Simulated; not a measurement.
Computed results, one entry a study.

### 1T-BiSBr monolayer in a perpendicular field

The cell holds 3 atoms: 1 Br, 1 Bi and 1 S. Its edges and angles: a = 4.049 Å, b = 4.049 Å, c = 21.387 Å, α = 90.0°, β = 90.0°, γ = 120.0°. Vacuum lies along c.

| Quantity | Value |
| --- | --- |
| method | plane-wave DFT, PBE-D3(BJ), built-in PAW (set soft_1); PAW set soft_1 (and 1 further level or step) |
| program | unnamed code |
| settings of one run | cutoff 420 eV, 12×12×1 k-mesh, smearing width 0.02585 eV, 1 layers, stack 1T-BiSBr monolayer, PAW set soft 1 |
| cost | 4 runs, 1.9 min in all on 2 threads of Arm Neoverse V1, shared host (the runs of this entry) |
| notes | The program’s warnings: xc potential rough in thin density. Semilocal functionals give gaps that are too small, and excitons are not included. Spin-orbit coupling is left out, which matters for the bands of elements this heavy. |
| gap without field | 1.84 eV |
| ionisation energy, upper face | 6.58 eV |
| electron affinity, upper face | 4.74 eV |
| equivalent conductor thickness, atoms held | 5.06 Å |

The induced dipole equals that of a perfect conductor 5.06 Å thick, while the outer atoms lie 3.39 Å apart; an out-of-plane ε follows only once a thickness t is chosen, by 1 − 1/ε = 5.06 Å / t. The gap stays within 0.01 eV of 1.84 eV over the fields run, up to 0.1 V/Å in size.

[Hosts, paths, dates, database ids (printed as entryN), source tags and the programs' standing remarks are cut or masked in the printed files.]

[Maps of the electrostatic potential energy from the program leave out the sawtooth potential of an applied field or a dipole correction, so their vacuum need not be flat; planar profiles and work functions include it.]
